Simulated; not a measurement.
Records of electronic-structure calculations.

```cif
data_cr2ga
_symmetry_space_group_name_H-M 'I4/mcm'
_symmetry_Int_Tables_number 140
_cell_length_a 5.7276
_cell_length_b 5.7276
_cell_length_c 4.8496
_cell_angle_alpha 90.000
_cell_angle_beta 90.000
_cell_angle_gamma 90.000
_cell_volume 159.09
loop_
_atom_site_label
_atom_site_type_symbol
_atom_site_symmetry_multiplicity
_atom_site_Wyckoff_symbol
_atom_site_fract_x
_atom_site_fract_y
_atom_site_fract_z
_atom_site_occupancy
Ga1 Ga 4 a 0.00000 0.00000 0.75000 1
Cr1 Cr 8 h 0.12495 0.37505 0.50000 1
_calc_subject 'Cr2Ga: relaxing a made-up structure'
_calc_method 'DFT, PBE, plane-wave PAW, files of the set soft_1, scalar-relativistic, ferromagnetic start, cell and ions relaxed at zero pressure; PAW set soft_1'
_calc_program 'unnamed code'
_calc_settings 'cutoff 420 eV, 7×7×7 k-mesh, Fermi-Dirac occupations, smearing width 0.05 eV, collinear spin, PAW set soft 1, starting moments 0 0 3 3 3 3 μB'
_calc_cost '1 run, 75 s in all on 4 threads of Arm Neoverse V2, shared host (the runs of this entry)'
_calc_notes 'The program’s warnings: seeded moment not kept.'
_calc_space_group_relaxed 'I4/mcm'
_calc_conventional_cell 'a = 5.728, b = 5.728, c = 4.850 Å; α = 90.0°, β = 90.0°, γ = 90.0°'
_calc_volume_per_atom '13.26 Å³ (guess 13.17)'
_calc_total_moment '0.00 μB in the cell of 6 atoms'
```

[Logs are printed without paths, hosts, clocks, repeated set-up lines and the standing remarks that a program may print on its own settings, such as how far it seeks lower states.]

[Hosts, paths, dates, database ids (printed as entryN), source tags and the programs' standing remarks are cut or masked in the printed files.]
